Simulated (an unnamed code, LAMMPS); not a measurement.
# A ladder of settings on glassy 72SiO2-6Al2O3-22SrO (mol %) (93 atoms), part 3 of 3

One fixed geometry of glassy 72SiO2-6Al2O3-22SrO (mol %) (93 atoms) is solved on a ladder of settings. A setting counts as converged where the r.m.s. difference of forces stays under 1 % of the r.m.s. force.

unnamed code; Kohn-Sham DFT, PBE, PAW (set soft_2), plane waves.

The cell: 23 Si, 4 Al, 7 Sr and 59 O. The quench rate of 10 K/ps far exceeds what a furnace or splat quench reaches. The network of bonds at the start is that of the classical potential that made the cell. Sampling is at Γ alone, for a cell whose shortest periodic width is 11 Å.

So far. Step 7 (Functional r2SCAN (500 eV)): Forces differ from the reference by 142 meV/Å r.m.s., 16 % of their size; the pressure by -4.2 GPa and the gap by +0.52 eV. It took 46 s and 9 cycles; the reference's time can't be set against it, since the two runs asked for unlike analyses. Step 8 (A repeat): Forces differ from the reference by 0.001 meV/Å r.m.s., 1.0e-4 % of their size.

**10. The reference in detail (continued)**

Valence density in the bc plane at fractional x = 0.728, with atoms of Si and Sr and O within 0.2 Å of it. It is the smooth field of the valence electrons, not physical close to the nuclei.

Ten steps, logarithmic in the rise over the least value, from '0' (0.0 e/Å³) to '9' (6.5 e/Å³), each cell a mean:
```
7643368986433443210011232111368
5421235664335665421001121101245
3221112222236898531000001111223
1333210000125898531000012344321
3566531000013565320000024787532
4688642000001222100000135899642
3567632100000000000111135787532
1234322221000000001233334554311
0111123443210000002466543343210
0000124676421100012466543566531
1000024676432222112344323689852
1111012455323443211122113699863
4554211233213454321000002467643
6887422456533343210000000133334
7998534688742221100000000012234
5786435799742100000000000011223
2344334677631000001222100012211
0122222333210000013566421011110
0123332111111111136777641001000
0134432100124554236777741000000
1234432100146886435777531000000
2332333322247997422344311000112
5532256654346775310111221111245
8643468986434543110012232112368
```
Columns run along b (11.1 Å), rows up along c (11.1 Å). Atoms in or near the plane, at fractional coordinates: Si at (0.11, 0.06), Si at (0.36, 0.48), Sr at (0.66, 0.19), O at (0.44, 0.10), O at (0.28, 0.35), O at (0.85, 0.76), O at (0.88, 0.53), O at (0.06, 0.39), O at (0.23, 0.99), O at (0.46, 0.87).

Forces differ by site in this geometry: O atoms with 3 neighbours bear 1.8 eV/Å on average, against 1.2 eV/Å for those with 2. Mean Löwdin charges: Al +1.35, O -0.86, Si +1.73, Sr +1.80 e (they miss 1.3 % of the electrons, so they add up to more than the cell's charge).

**11. Structure statistics**

These statistics describe the geometry on which the runs were made.

Density 2.83 g/cm³, 14.60 Å³ an atom.

g(r), total and by pair (bins of 0.2 Å):

```tsv
r (Å)	total	O-O	O-Si	O-Sr	O-Al	Si-Si	Si-Sr
1.50	1.93	0.00	6.15	0.00	0.00	0.00	0.00
1.70	3.07	0.00	7.99	0.00	10.50	0.00	0.00
1.90	0.07	0.00	0.00	0.00	1.31	0.00	0.00
2.10	0.00	0.00	0.00	0.00	0.00	0.00	0.00
2.30	0.00	0.00	0.00	0.00	0.00	0.00	0.00
2.50	1.31	2.67	0.00	2.44	0.00	0.00	0.00
2.70	1.69	3.60	0.00	2.56	0.00	0.00	0.00
2.90	0.64	1.07	0.05	1.24	0.00	0.71	0.00
3.10	0.88	0.78	0.21	0.96	0.00	5.26	0.00
3.30	0.75	0.57	0.54	0.49	1.06	0.98	2.17
3.50	0.72	0.43	1.17	0.42	1.48	0.00	1.66
3.70	1.04	0.59	1.43	1.07	1.70	0.14	3.65
3.90	1.25	0.71	1.93	1.04	1.51	0.27	2.67
4.10	1.21	0.83	1.69	0.78	1.62	1.44	0.81
4.30	1.18	0.81	1.65	1.14	2.23	0.77	0.37
4.50	1.02	1.12	0.83	1.28	1.02	1.01	0.49
4.70	0.94	1.29	0.49	1.01	0.52	1.11	1.06
4.90	0.95	1.25	0.58	1.41	0.47	0.85	0.99
5.10	1.13	1.46	0.75	1.87	0.44	0.78	0.76
5.30	0.98	1.18	0.69	0.97	0.97	1.39	0.95
```

Bonds by pair of elements; cutoffs follow the first minimum of g(r), held within bounds set by covalent radii, and pairs that aren't listed don't count as bonded:

```tsv
pair A-B	cutoff (Å)	bonds	mean length (Å)	spread (Å)	shortest (Å)	B about A	A about B
O-Si	2.12	92	1.61	0.042	1.53	1.56	4
O-Sr	3.05	35	2.69	0.161	2.45	0.593	5
O-Al	2.27	16	1.76	0.056	1.70	0.271	4
```

The cutoff for O-Sr falls short of the minimum of g(r), so counts run low and odd coordinations can be artefacts.

How many atoms have how many bonded neighbours:

```tsv
element	mean	2	3	4	5	6
Al	4	0	0	4	0	0
O	2.42	35	23	1	0	0
Si	4	0	0	23	0	0
Sr	5	0	1	1	2	3
```

Oxygen atoms by the number of network formers (Si, P, Ge, B, Al, As, Ga) bound to them:

```tsv
network formers bound to O	O atoms	per cent
0	0	0
1	11	18.6
2	47	79.7
3	1	1.7
```

Network units: each former by its oxygen neighbours and how many of them bridge to another former:

```tsv
former	O neighbours	bridging O	atoms
Si	4	2	2
Si	4	3	7
Si	4	4	14
Al	4	4	4
```

Rings of the network by King's shortest-path rule, up to 12 atoms, one path for each pair of neighbours; H, halogens, alkali and alkaline-earth atoms are left out, and the last column divides by all other atoms, bonded or not:

```tsv
ring size (atoms)	rings	per network atom
8	5	0.058
10	5	0.058
12	10	0.116
```

For some of the pairs, g(r) has its first main peak near 2.6 Å (O-O), 1.6 Å (O-Si), 2.6 Å (O-Sr), 1.8 Å (O-Al) and 3.1 Å (Si-Si). 80 % of the oxygens bridge two formers (Si and Al) and 19 % are non-bridging; 2 % join three. The commonest Si unit has 4 oxygens, 4 of them shared with other formers (14 of 23 atoms). Rings of 12 atoms are the most common (50 % of those counted); sizes run from 8 to 12, where the search stops.

A closer look about Al24, one of the 4 Al atoms: 8 atoms, nearest first, numbered in the order of the input, with positions taken from that point.

```tsv
atom	x	y	z	distance (Å)	bonds	Löwdin charge (e)	Fx	Fy	Fz (eV/Å)
Al24	0.00	0.00	0.00	0.00	4	1.34	-0.05	-0.09	0.86
O62	-0.45	-1.15	-1.18	1.71	2	-0.87	1.69	-0.31	0.38
O76	0.79	1.33	-0.81	1.74	3	-0.88	-1.68	0.62	0.13
O81	0.97	-0.91	1.15	1.75	2	-0.89	0.48	-1.34	-1.31
O77	-1.37	0.82	0.76	1.77	2	-0.85	0.60	1.10	-0.58
Si11	1.29	-0.30	2.62	2.94	4	1.69	-0.44	0.30	-0.01
Si23	-1.73	-1.43	-2.04	3.03	4	1.65	-0.13	0.71	1.47
Si2	2.21	1.53	-1.47	3.06	4	1.74	0.52	0.22	1.19
```

The column of bonds counts only the pairs O-Si within 2.12 Å, O-Sr within 3.05 Å, O-Al within 2.27 Å; other neighbours, such as metal atoms beside each other in a compound, aren't counted, and periodic images can show an atom twice.

**12. Outcome**

* free energy per atom: -808.2909 eV/atom
* pressure: 4.054 GPa
* r.m.s. force component: 0.8701 eV/Å
* gap (highest filled to lowest empty level): 2.962 eV
* wall time of the 6 DFT runs: 2.1 min

What this shows: Tightening the reference moves its forces by 0.001 % with the preset high at the same cutoff, within the tolerance. No finished run tests a higher cutoff or a denser k-mesh on its own, so convergence there is open. Of the other numerical variants, cutoff 300 eV (2.6 %) and cutoff 200 eV (28 %) lie over 1 %. The change to functional r2SCAN (500 eV) moves the forces by 142 meV/Å r.m.s. (16 %).

The highest filled and lowest empty levels differ by 2.96 eV (at Γ alone); a semilocal functional tends to put such gaps too low. In a disordered cell it changes from sample to sample, and tail or defect levels can set it. Forces differ by site in this geometry: O atoms with 3 neighbours bear 1.8 eV/Å on average, against 1.2 eV/Å for those with 2. 80 % of the oxygens bridge two formers (Si and Al) and 19 % are non-bridging; 2 % join three.

Caveats: The geometry was minimised with a classical potential after classical dynamics and isn't relaxed at this level: its force components are 0.87 eV/Å r.m.s. The pressure of 4.1 GPa belongs to a cell and atoms that aren't relaxed at this level.

Wall times in the study that this comes from, which may hold more runs than are used here (Sr7Al4Si23O59, 93 atoms), on shared hosts:

| program | run | level | k-mesh | cutoff | hardware | runs | wall time |
| --- | --- | --- | --- | --- | --- | --- | --- |
| unnamed code | SCF and DOS | PBE | 1×1×1 | 420 eV | 4 threads of Arm Neoverse V2 | 3 | 18 to 22 s each |
| unnamed code | SCF and DOS (altered settings) | PBE | 1×1×1 | 200 eV | 4 threads of Arm Neoverse V2 | 1 | 9.1 s |
| unnamed code | SCF and DOS (altered settings) | PBE | 1×1×1 | 300 eV | 4 threads of Arm Neoverse V2 | 1 | 13 s |
| unnamed code | SCF and DOS | r2SCAN | 1×1×1 | 500 eV | 4 threads of Arm Neoverse V2 | 1 | 46 s |

[Logs are printed without paths, hosts, clocks, repeated set-up lines and the standing remarks that a program may print on its own settings, such as how far it seeks lower states.]

[Hosts, paths, dates, database ids (printed as entryN), source tags and the programs' standing remarks are cut or masked in the printed files.]
